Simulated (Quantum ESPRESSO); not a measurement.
# From contact to tunnelling: vacuum gaps between two Mo(100) faces, part 3 of 5

Wanted: T at the Fermi level along a series, and its decay constant, for vacuum gaps between two Mo(100) faces.

Quantum ESPRESSO 7.5; plane-wave DFT, PBE, PseudoDojo norm-conserving pseudopotentials.

So far. Step 2 (Ground state, 3 Å): The run needed 19 iterations to bring the estimated error under 1e-07 Ry; the largest force on any atom, held or free, is 0.83 eV/Å. Step 3 (Transmission with pwcond.x, 3 Å): The run is unpolarised; a magnetic state was not tried, may lie lower and would change T.

## Step 4: SCF with pw.x, 4 Å

File j1.scf.in:

```
&control
  prefix = 'j1.scf'
  outdir = './out'
  pseudo_dir = './pseudo'
  calculation = 'scf'
  tprnfor = .true.
/
&system
  ibrav = 0
  nat = 20
  ntyp = 1
  ecutwfc = 72
  ecutrho = 288
  occupations = 'smearing'
  smearing = 'mv'
  degauss = 0.01
/
&electrons
  conv_thr = 1e-07
  mixing_beta = 0.25
  electron_maxstep = 120
  mixing_mode = 'local-TF'
/
ATOMIC_SPECIES
  Mo  95.9500  Mo.dojo-sr-pbe-0.4.1-standard.upf
CELL_PARAMETERS angstrom
  3.16000000000000 0.00000000000000 0.00000000000000
  0.00000000000000 3.16000000000000 0.00000000000000
  0.00000000000000 0.00000000000000 34.02000000000000
ATOMIC_POSITIONS crystal
  Mo  0.000000000000 0.000000000000 0.000000000000
  Mo  0.500000000000 0.500000000000 0.046443268665
  Mo  0.000000000000 0.000000000000 0.092886537331
  Mo  0.500000000000 0.500000000000 0.139329805996
  Mo  0.000000000000 0.000000000000 0.185773074662
  Mo  0.500000000000 0.500000000000 0.232216343327
  Mo  0.000000000000 0.000000000000 0.278659611993
  Mo  0.500000000000 0.500000000000 0.325102880658
  Mo  0.000000000000 0.000000000000 0.371546149324
  Mo  0.500000000000 0.500000000000 0.417989417989
  Mo  0.000000000000 0.000000000000 0.535567313345
  Mo  0.500000000000 0.500000000000 0.582010582011
  Mo  0.000000000000 0.000000000000 0.628453850676
  Mo  0.500000000000 0.500000000000 0.674897119342
  Mo  0.000000000000 0.000000000000 0.721340388007
  Mo  0.500000000000 0.500000000000 0.767783656673
  Mo  0.000000000000 0.000000000000 0.814226925338
  Mo  0.500000000000 0.500000000000 0.860670194004
  Mo  0.000000000000 0.000000000000 0.907113462669
  Mo  0.500000000000 0.500000000000 0.953556731335
K_POINTS automatic
  8 8 1 0 0 0
```

Run with:

```console
$ OMP_NUM_THREADS=1 mpirun -n 4 pw.x -nk 4 -in j1.scf.in > j1.scf.out
```

The log of the run:

```text
[banner, memory and clock lines left out]
Program PWSCF v.7.5 starts
[...]
Message from routine setup:
[...]
number of electrons       =       280.00
     number of Kohn-Sham states=          168
     kinetic-energy cutoff     =      72.0000  Ry
     charge density cutoff     =     288.0000  Ry
[...]
number of k points=    15  Marzari-Vanderbilt smearing, width (Ry)=  0.0100
[...]
Dense  grid:   188903 G-vectors     FFT dimensions: (  36,  36, 360)
[...]
Starting wfcs are  200 randomized atomic wfcs
[...]
estimated scf accuracy    <      20.75589274 Ry
[...]
estimated scf accuracy    <       3.27158207 Ry
[...]
estimated scf accuracy    <       1.03164539 Ry
[...]
estimated scf accuracy    <       0.08608683 Ry
[...]
estimated scf accuracy    <       0.07509760 Ry
[...]
estimated scf accuracy    <       0.26589331 Ry
[...]
estimated scf accuracy    <       0.08111317 Ry
[...]
estimated scf accuracy    <       0.00664473 Ry
[...]
estimated scf accuracy    <       0.00291663 Ry
[...]
estimated scf accuracy    <       0.01214989 Ry
[...]
estimated scf accuracy    <       0.00076321 Ry
[...]
estimated scf accuracy    <       0.00020229 Ry
[...]
estimated scf accuracy    <       0.00013400 Ry
[...]
estimated scf accuracy    <       0.00003730 Ry
[...]
estimated scf accuracy    <       0.00002591 Ry
[...]
estimated scf accuracy    <       0.00001309 Ry
[...]
estimated scf accuracy    <       0.00000345 Ry
[...]
estimated scf accuracy    <       0.00000244 Ry
[...]
estimated scf accuracy    <       0.00000020 Ry
[...]
the Fermi energy is    19.3405 ev
!    total energy              =   -2810.84028191 Ry
     estimated scf accuracy    <       0.00000006 Ry
     smearing contrib. (-TS)   =       0.00024086 Ry
     internal energy E=F+TS    =   -2810.84052276 Ry
[...]
one-electron contribution =   -1894.76286926 Ry
     hartree contribution      =    1103.30691083 Ry
     xc contribution           =    -411.90281404 Ry
     ewald contribution        =   -1607.48175029 Ry
     convergence has been achieved in  20 iterations
[...]
Total force =     0.073273     Total SCF correction =     0.001249
[...]
```

Wall time 13 min (4 MPI ranks of Arm Neoverse V2, shared host); peak memory 3.2 GiB; 52 min of CPU time.

This step gave:

- free energy: -38243.4303 eV
- Fermi energy: 19.34 eV

## Step 5: Transmission with pwcond.x, 4 Å

File j1.cond.in:

```
&inputcond
  outdir = './out'
  prefixt = 'j1.scf'
  tran_file = 'j1.cond.dat'
  bdl = 2.0000000000
  bds = 10.7658227848
  ikind = 1
  ewind = 4.0
  epsproj = 1e-05
  nz1 = 7
  energy0 = 0.4
  denergy = -0.4
/
45
  0.00000000 0.00000000 0.00390625
  0.00000000 0.06250000 0.01562500
  0.00000000 0.12500000 0.01562500
  0.00000000 0.18750000 0.01562500
  0.00000000 0.25000000 0.01562500
  0.00000000 0.31250000 0.01562500
  0.00000000 0.37500000 0.01562500
  0.00000000 0.43750000 0.01562500
  0.00000000 0.50000000 0.00781250
  0.06250000 0.06250000 0.01562500
  0.06250000 0.12500000 0.03125000
  0.06250000 0.18750000 0.03125000
  0.06250000 0.25000000 0.03125000
  0.06250000 0.31250000 0.03125000
  0.06250000 0.37500000 0.03125000
  0.06250000 0.43750000 0.03125000
  0.06250000 0.50000000 0.01562500
  0.12500000 0.12500000 0.01562500
  0.12500000 0.18750000 0.03125000
  0.12500000 0.25000000 0.03125000
  0.12500000 0.31250000 0.03125000
  0.12500000 0.37500000 0.03125000
  0.12500000 0.43750000 0.03125000
  0.12500000 0.50000000 0.01562500
  0.18750000 0.18750000 0.01562500
  0.18750000 0.25000000 0.03125000
  0.18750000 0.31250000 0.03125000
  0.18750000 0.37500000 0.03125000
  0.18750000 0.43750000 0.03125000
  0.18750000 0.50000000 0.01562500
  0.25000000 0.25000000 0.01562500
  0.25000000 0.31250000 0.03125000
  0.25000000 0.37500000 0.03125000
  0.25000000 0.43750000 0.03125000
  0.25000000 0.50000000 0.01562500
  0.31250000 0.31250000 0.01562500
  0.31250000 0.37500000 0.03125000
  0.31250000 0.43750000 0.03125000
  0.31250000 0.50000000 0.01562500
  0.37500000 0.37500000 0.01562500
  0.37500000 0.43750000 0.03125000
  0.37500000 0.50000000 0.01562500
  0.43750000 0.43750000 0.01562500
  0.43750000 0.50000000 0.01562500
  0.50000000 0.50000000 0.00390625
3
```

Run with:

```console
$ OMP_NUM_THREADS=1 mpirun -n 4 pwcond.x -in j1.cond.in > j1.cond.out
```

The log of the run:

```text
[banner, memory and clock lines left out]
Program PWCOND v.7.5 starts
[citation notice left out]

[...]
./out/j1.scf.save/

     IMPORTANT: XC functional enforced from input :
     Exchange-correlation= PBE
                           (   1   4   3   4   0   0   0)
     Any further DFT definition will be discarded
     Please, verify this is what you really want

     Reading collected, re-writing distributed wavefunctions

===== INPUT FILE containing all the regions =====

     GEOMETRY:

     lattice parameter (alat)  =       5.9715  a.u.
[...]
-0.4582840  -0.0000000  -0.4000000
 Left moving states:
   k1(2pi/a)   k2(2pi/a)   E-Ef (eV)
   0.4582840  -0.0000000  -0.4000000
   0.4582840  -0.0000000  -0.4000000

 to transmit
 Band j to band i transmissions and reflections:
    j         i     |T_ij|^2    |R_ij|^2

    1 -->     1     0.02727     0.43103
    1 -->     2     0.00000     0.54171
   Total T_j, R_j =    0.02727  0.97273

    2 -->     1     0.00000     0.54171
    2 -->     2     0.02727     0.43103
   Total T_j, R_j =    0.02727  0.97273

E-Ef(ev), T(x2 spins) =   -0.4000000   0.1090731
   T_tot     0.40000      0.57605E+00
   T_tot     0.00000      0.55585E+00
   T_tot    -0.40000      0.53813E+00

[...]
```

Run time: 9.8 min. Hardware: 4 MPI ranks; peak memory 0.73 GiB.

Numbers from this step:

| Item | Value |
| --- | --- |
| lead channels at the Fermi level, one spin | 1.664 |
| transmission at the Fermi level, one spin | 0.2779 |
| conductance | 0.2779 G₀ |

Per spin; mean over the k mesh across the current. Transmission, zone mean against energy, zero at the Fermi level:

```csv
energy (eV),"transmission, zone mean"
-0.400,0.269
0.000,0.278
0.400,0.288
```

The run is unpolarised; a magnetic state was not tried, may lie lower and would change T.

T goes from 0.444 to 0.278, a factor of 1.6.

## Step 6: SCF with pw.x, 5 Å

File j2.scf.in:

```
&control
  prefix = 'j2.scf'
  outdir = './out'
  pseudo_dir = './pseudo'
  calculation = 'scf'
  tprnfor = .true.
/
&system
  ibrav = 0
  nat = 20
  ntyp = 1
  ecutwfc = 72
  ecutrho = 288
  occupations = 'smearing'
  smearing = 'mv'
  degauss = 0.01
/
&electrons
  conv_thr = 1e-07
  mixing_beta = 0.25
  electron_maxstep = 120
  mixing_mode = 'local-TF'
/
ATOMIC_SPECIES
  Mo  95.9500  Mo.dojo-sr-pbe-0.4.1-standard.upf
CELL_PARAMETERS angstrom
  3.16000000000000 0.00000000000000 0.00000000000000
  0.00000000000000 3.16000000000000 0.00000000000000
  0.00000000000000 0.00000000000000 35.02000000000000
ATOMIC_POSITIONS crystal
  Mo  0.000000000000 0.000000000000 0.000000000000
  Mo  0.500000000000 0.500000000000 0.045117075957
  Mo  0.000000000000 0.000000000000 0.090234151913
  Mo  0.500000000000 0.500000000000 0.135351227870
  Mo  0.000000000000 0.000000000000 0.180468303826
  Mo  0.500000000000 0.500000000000 0.225585379783
  Mo  0.000000000000 0.000000000000 0.270702455740
  Mo  0.500000000000 0.500000000000 0.315819531696
  Mo  0.000000000000 0.000000000000 0.360936607653
  Mo  0.500000000000 0.500000000000 0.406053683609
  Mo  0.000000000000 0.000000000000 0.548829240434
  Mo  0.500000000000 0.500000000000 0.593946316391
  Mo  0.000000000000 0.000000000000 0.639063392347
  Mo  0.500000000000 0.500000000000 0.684180468304
  Mo  0.000000000000 0.000000000000 0.729297544260
  Mo  0.500000000000 0.500000000000 0.774414620217
  Mo  0.000000000000 0.000000000000 0.819531696174
  Mo  0.500000000000 0.500000000000 0.864648772130
  Mo  0.000000000000 0.000000000000 0.909765848087
  Mo  0.500000000000 0.500000000000 0.954882924043
K_POINTS automatic
  8 8 1 0 0 0
```

Run with:

```console
$ OMP_NUM_THREADS=1 mpirun -n 4 pw.x -nk 4 -in j2.scf.in > j2.scf.out
```

The log of the run:

```text
[banner, memory and clock lines left out]
Program PWSCF v.7.5 starts
[...]
Message from routine setup:
[...]
number of electrons       =       280.00
     number of Kohn-Sham states=          168
     kinetic-energy cutoff     =      72.0000  Ry
     charge density cutoff     =     288.0000  Ry
[...]
number of k points=    15  Marzari-Vanderbilt smearing, width (Ry)=  0.0100
[...]
Dense  grid:   194401 G-vectors     FFT dimensions: (  36,  36, 360)
[...]
Starting wfcs are  200 randomized atomic wfcs
[...]
estimated scf accuracy    <      23.81725342 Ry
[...]
estimated scf accuracy    <       4.37222380 Ry
[...]
estimated scf accuracy    <       1.03965979 Ry
[...]
estimated scf accuracy    <       0.06933781 Ry
[...]
estimated scf accuracy    <       0.09762011 Ry
[...]
estimated scf accuracy    <       0.12601333 Ry
[...]
estimated scf accuracy    <       0.07622529 Ry
[...]
estimated scf accuracy    <       0.00421029 Ry
[...]
estimated scf accuracy    <       0.00623144 Ry
[...]
estimated scf accuracy    <       0.00819054 Ry
[...]
estimated scf accuracy    <       0.00248704 Ry
[...]
estimated scf accuracy    <       0.00050368 Ry
[...]
estimated scf accuracy    <       0.00037490 Ry
[...]
estimated scf accuracy    <       0.00017456 Ry
[...]
estimated scf accuracy    <       0.00008125 Ry
[...]
estimated scf accuracy    <       0.00000092 Ry
[...]
estimated scf accuracy    <       0.00002276 Ry
[...]
estimated scf accuracy    <       0.00002287 Ry
[...]
estimated scf accuracy    <       0.00001407 Ry
[...]
estimated scf accuracy    <       0.00001397 Ry
[...]
estimated scf accuracy    <       0.00000280 Ry
[...]
estimated scf accuracy    <       0.00000016 Ry
[...]
estimated scf accuracy    <       0.00000057 Ry
[...]
the Fermi energy is    18.6784 ev
!    total energy              =   -2810.81232549 Ry
     estimated scf accuracy    <          6.8E-09 Ry
     smearing contrib. (-TS)   =       0.00074040 Ry
     internal energy E=F+TS    =   -2810.81306589 Ry
[...]
one-electron contribution =   -3307.99650754 Ry
     hartree contribution      =    1803.22226329 Ry
     xc contribution           =    -411.90915269 Ry
     ewald contribution        =    -894.12966895 Ry
     convergence has been achieved in  24 iterations
[...]
Total force =     0.100954     Total SCF correction =     0.000366
[...]
```

Elapsed: 16 min, on 4 MPI ranks; peak memory 3.3 GiB; 65 min of CPU time.

Read from the output:

```
free energy  : -38243.0499 eV
Fermi energy : 18.68 eV
```

## Step 7: The open system, 5 Å

j2.cond.in is the input of step 5 with these lines changed:

```diff
@@ -2,6 +2,6 @@
   outdir = './out'
-  prefixt = 'j1.scf'
-  tran_file = 'j1.cond.dat'
+  prefixt = 'j2.scf'
+  tran_file = 'j2.cond.dat'
   bdl = 2.0000000000
-  bds = 10.7658227848
+  bds = 11.0822784810
   ikind = 1
```

Run with:

```console
$ OMP_NUM_THREADS=1 mpirun -n 4 pwcond.x -in j2.cond.in > j2.cond.out
```

The log of the run:

```text
[banner, memory and clock lines left out]
Program PWCOND v.7.5 starts
[citation notice left out]

[...]
./out/j2.scf.save/

     IMPORTANT: XC functional enforced from input :
     Exchange-correlation= PBE
                           (   1   4   3   4   0   0   0)
     Any further DFT definition will be discarded
     Please, verify this is what you really want

     Reading collected, re-writing distributed wavefunctions

===== INPUT FILE containing all the regions =====

     GEOMETRY:

     lattice parameter (alat)  =       5.9715  a.u.
[...]
-0.4591500  -0.0000000  -0.4000000
 Left moving states:
   k1(2pi/a)   k2(2pi/a)   E-Ef (eV)
   0.4591500  -0.0000000  -0.4000000
   0.4591500  -0.0000000  -0.4000000

 to transmit
 Band j to band i transmissions and reflections:
    j         i     |T_ij|^2    |R_ij|^2

    1 -->     1     0.00145     0.99854
    1 -->     2     0.00000     0.00001
   Total T_j, R_j =    0.00145  0.99855

    2 -->     1     0.00000     0.00001
    2 -->     2     0.00145     0.99854
   Total T_j, R_j =    0.00145  0.99855

E-Ef(ev), T(x2 spins) =   -0.4000000   0.0058050
   T_tot     0.40000      0.38532E+00
   T_tot     0.00000      0.32892E+00
   T_tot    -0.40000      0.19405E+00

[...]
```

Elapsed: 8.7 min, on 4 MPI ranks; peak memory 0.69 GiB; 35 min of CPU time.

Read from the output:

```
lead channels at the Fermi level, one spin : 1.602
transmission at the Fermi level, one spin  : 0.1645
conductance                                : 0.1645 G₀
```

Per spin; mean over the k mesh across the current. Table of transmission, zone mean by energy, zero at the Fermi level:

```csv
energy (eV),"transmission, zone mean"
-0.400,0.0970
0.000,0.164
0.400,0.193
```

At 0.000 eV; k in fractions of b1, b2. Transmission by k point, the first 40 of 45 rows:

```csv
k1,k2,weight,t,channels
0,0,0.003906,2.02e-4,4
0,0.0625,0.01562,0.1495,4
0,0.125,0.01562,0.8261,4
0,0.1875,0.01562,4.36e-5,2
0,0.25,0.01562,2.51e-5,2
0,0.3125,0.01562,0.002066,3
0,0.375,0.01562,0.2127,5
0,0.4375,0.01562,0.1231,4
0,0.5,0.007812,0.1013,4
0.0625,0.0625,0.01562,0.3083,4
0.0625,0.125,0.03125,0.792,4
0.0625,0.1875,0.03125,0.374,2
0.0625,0.25,0.03125,0.003211,2
0.0625,0.3125,0.03125,0.004394,3
0.0625,0.375,0.03125,0.2898,2
0.0625,0.4375,0.03125,0.09334,4
0.0625,0.5,0.01562,0.09928,4
0.125,0.125,0.01562,0.886,2
0.125,0.1875,0.03125,0.8986,2
0.125,0.25,0.03125,0.08299,2
0.125,0.3125,0.03125,0,0
0.125,0.375,0.03125,0.2834,1
0.125,0.4375,0.03125,0.5172,3
0.125,0.5,0.01562,0.1749,4
0.1875,0.1875,0.01562,0.9999,1
0.1875,0.25,0.03125,0,0
0.1875,0.3125,0.03125,0,0
0.1875,0.375,0.03125,0,0
0.1875,0.4375,0.03125,0,0
0.1875,0.5,0.01562,0.00301,2
0.25,0.25,0.01562,0,0
0.25,0.3125,0.03125,0,0
0.25,0.375,0.03125,0,0
0.25,0.4375,0.03125,0,0
0.25,0.5,0.01562,0,0
0.3125,0.3125,0.01562,0,0
0.3125,0.375,0.03125,0,0
0.3125,0.4375,0.03125,0,0
0.3125,0.5,0.01562,0,0
0.375,0.375,0.01562,0,0
```

The run is unpolarised; a magnetic state was not tried, may lie lower and would change T.

T goes from 0.278 to 0.164, a factor of 1.7.

## Step 8: SCF with pw.x, 5.5 Å

File j3.scf.in:

```
&control
  prefix = 'j3.scf'
  outdir = './out'
  pseudo_dir = './pseudo'
  calculation = 'scf'
  tprnfor = .true.
/
&system
  ibrav = 0
  nat = 20
  ntyp = 1
  ecutwfc = 72
  ecutrho = 288
  occupations = 'smearing'
  smearing = 'mv'
  degauss = 0.01
/
&electrons
  conv_thr = 1e-07
  mixing_beta = 0.25
  electron_maxstep = 120
  mixing_mode = 'local-TF'
/
ATOMIC_SPECIES
  Mo  95.9500  Mo.dojo-sr-pbe-0.4.1-standard.upf
CELL_PARAMETERS angstrom
  3.16000000000000 0.00000000000000 0.00000000000000
  0.00000000000000 3.16000000000000 0.00000000000000
  0.00000000000000 0.00000000000000 35.52000000000000
ATOMIC_POSITIONS crystal
  Mo  0.000000000000 0.000000000000 0.000000000000
  Mo  0.500000000000 0.500000000000 0.044481981982
  Mo  0.000000000000 0.000000000000 0.088963963964
  Mo  0.500000000000 0.500000000000 0.133445945946
  Mo  0.000000000000 0.000000000000 0.177927927928
  Mo  0.500000000000 0.500000000000 0.222409909910
  Mo  0.000000000000 0.000000000000 0.266891891892
  Mo  0.500000000000 0.500000000000 0.311373873874
  Mo  0.000000000000 0.000000000000 0.355855855856
  Mo  0.500000000000 0.500000000000 0.400337837838
  Mo  0.000000000000 0.000000000000 0.555180180180
  Mo  0.500000000000 0.500000000000 0.599662162162
  Mo  0.000000000000 0.000000000000 0.644144144144
  Mo  0.500000000000 0.500000000000 0.688626126126
  Mo  0.000000000000 0.000000000000 0.733108108108
  Mo  0.500000000000 0.500000000000 0.777590090090
  Mo  0.000000000000 0.000000000000 0.822072072072
  Mo  0.500000000000 0.500000000000 0.866554054054
  Mo  0.000000000000 0.000000000000 0.911036036036
  Mo  0.500000000000 0.500000000000 0.955518018018
K_POINTS automatic
  8 8 1 0 0 0
```

Run with:

```console
$ OMP_NUM_THREADS=1 mpirun -n 4 pw.x -nk 4 -in j3.scf.in > j3.scf.out
```

The log of the run:

```text
[banner, memory and clock lines left out]
Program PWSCF v.7.5 starts
[...]
Message from routine setup:
[...]
number of electrons       =       280.00
     number of Kohn-Sham states=          168
     kinetic-energy cutoff     =      72.0000  Ry
     charge density cutoff     =     288.0000  Ry
[...]
number of k points=    15  Marzari-Vanderbilt smearing, width (Ry)=  0.0100
[...]
Dense  grid:   197199 G-vectors     FFT dimensions: (  36,  36, 375)
[...]
Starting wfcs are  200 randomized atomic wfcs
[...]
estimated scf accuracy    <      24.12694955 Ry
[...]
estimated scf accuracy    <       4.52485575 Ry
[...]
estimated scf accuracy    <       1.10197143 Ry
[...]
estimated scf accuracy    <       0.09761855 Ry
[...]
estimated scf accuracy    <       0.13561255 Ry
[...]
estimated scf accuracy    <       0.47906936 Ry
[...]
estimated scf accuracy    <       0.07678918 Ry
[...]
estimated scf accuracy    <       0.02808487 Ry
[...]
estimated scf accuracy    <       0.03629561 Ry
[...]
estimated scf accuracy    <       0.01688096 Ry
[...]
estimated scf accuracy    <       0.01256352 Ry
[...]
estimated scf accuracy    <       0.00066246 Ry
[...]
estimated scf accuracy    <       0.00074885 Ry
[...]
estimated scf accuracy    <       0.00034140 Ry
[...]
estimated scf accuracy    <       0.00001362 Ry
[...]
estimated scf accuracy    <       0.00000890 Ry
[...]
estimated scf accuracy    <       0.00000255 Ry
[...]
estimated scf accuracy    <       0.00000040 Ry
[...]
estimated scf accuracy    <       0.00000040 Ry
[...]
the Fermi energy is    18.3631 ev
!    total energy              =   -2810.80666162 Ry
     estimated scf accuracy    <       0.00000006 Ry
     smearing contrib. (-TS)   =       0.00079525 Ry
     internal energy E=F+TS    =   -2810.80745687 Ry
[...]
one-electron contribution =   -4168.47249947 Ry
     hartree contribution      =    2230.25327954 Ry
     xc contribution           =    -411.91263860 Ry
     ewald contribution        =    -460.67559834 Ry
     convergence has been achieved in  20 iterations
[...]
Total force =     0.108139     Total SCF correction =     0.002090
[...]
```

Run time: 13 min. Hardware: 4 MPI ranks; peak memory 3.3 GiB; 52 min of CPU time.

Numbers from this step:

| Item | Value |
| --- | --- |
| free energy | -38242.9729 eV |
| Fermi energy | 18.36 eV |

## Step 9: The open system, 5.5 Å

j3.cond.in is the input of step 7 with these lines changed:

```diff
@@ -2,6 +2,6 @@
   outdir = './out'
-  prefixt = 'j2.scf'
-  tran_file = 'j2.cond.dat'
+  prefixt = 'j3.scf'
+  tran_file = 'j3.cond.dat'
   bdl = 2.0000000000
-  bds = 11.0822784810
+  bds = 11.2405063291
   ikind = 1
```

Run with:

```console
$ OMP_NUM_THREADS=1 mpirun -n 4 pwcond.x -in j3.cond.in > j3.cond.out
```

The log of the run:

```text
[banner, memory and clock lines left out]
Program PWCOND v.7.5 starts
[citation notice left out]

[...]
./out/j3.scf.save/

     IMPORTANT: XC functional enforced from input :
     Exchange-correlation= PBE
                           (   1   4   3   4   0   0   0)
     Any further DFT definition will be discarded
     Please, verify this is what you really want

     Reading collected, re-writing distributed wavefunctions

===== INPUT FILE containing all the regions =====

     GEOMETRY:

     lattice parameter (alat)  =       5.9715  a.u.
[...]
-0.4600790  -0.0000000  -0.4000000
 Left moving states:
   k1(2pi/a)   k2(2pi/a)   E-Ef (eV)
   0.4600790  -0.0000000  -0.4000000
   0.4600790  -0.0000000  -0.4000000

 to transmit
 Band j to band i transmissions and reflections:
    j         i     |T_ij|^2    |R_ij|^2

    1 -->     1     0.00031     0.00612
    1 -->     2     0.00000     0.99357
   Total T_j, R_j =    0.00031  0.99969

    2 -->     1     0.00000     0.99357
    2 -->     2     0.00031     0.00612
   Total T_j, R_j =    0.00031  0.99969

E-Ef(ev), T(x2 spins) =   -0.4000000   0.0012288
   T_tot     0.40000      0.37581E+00
   T_tot     0.00000      0.25379E+00
   T_tot    -0.40000      0.17666E+00

[...]
```

Wall time 11 min (4 MPI ranks); peak memory 0.71 GiB.

Read from the output:

| Item | Value |
| --- | --- |
| lead channels at the Fermi level, one spin | 1.633 |
| transmission at the Fermi level, one spin | 0.1269 |
| conductance | 0.1269 G₀ |

Per spin; mean over the k mesh across the current. Table of transmission, zone mean by energy, zero at the Fermi level:

```csv
energy (eV),"transmission, zone mean"
-0.400,0.0883
0.000,0.127
0.400,0.188
```

The run is unpolarised; a magnetic state was not tried, may lie lower and would change T.

T goes from 0.164 to 0.127, a factor of 1.3.

(Part 3 of 5 ends here.)

[Logs are printed without paths, hosts, clocks, repeated set-up lines and the standing remarks that a program may print on its own settings, such as how far it seeks lower states.]

[Hosts, paths, dates, database ids (printed as entryN), source tags and the programs' standing remarks are cut or masked in the printed files.]

[Maps of the electrostatic potential energy from the unnamed code leave out the sawtooth potential of an applied field or a dipole correction, so their vacuum need not be flat; planar profiles and work functions include it.]
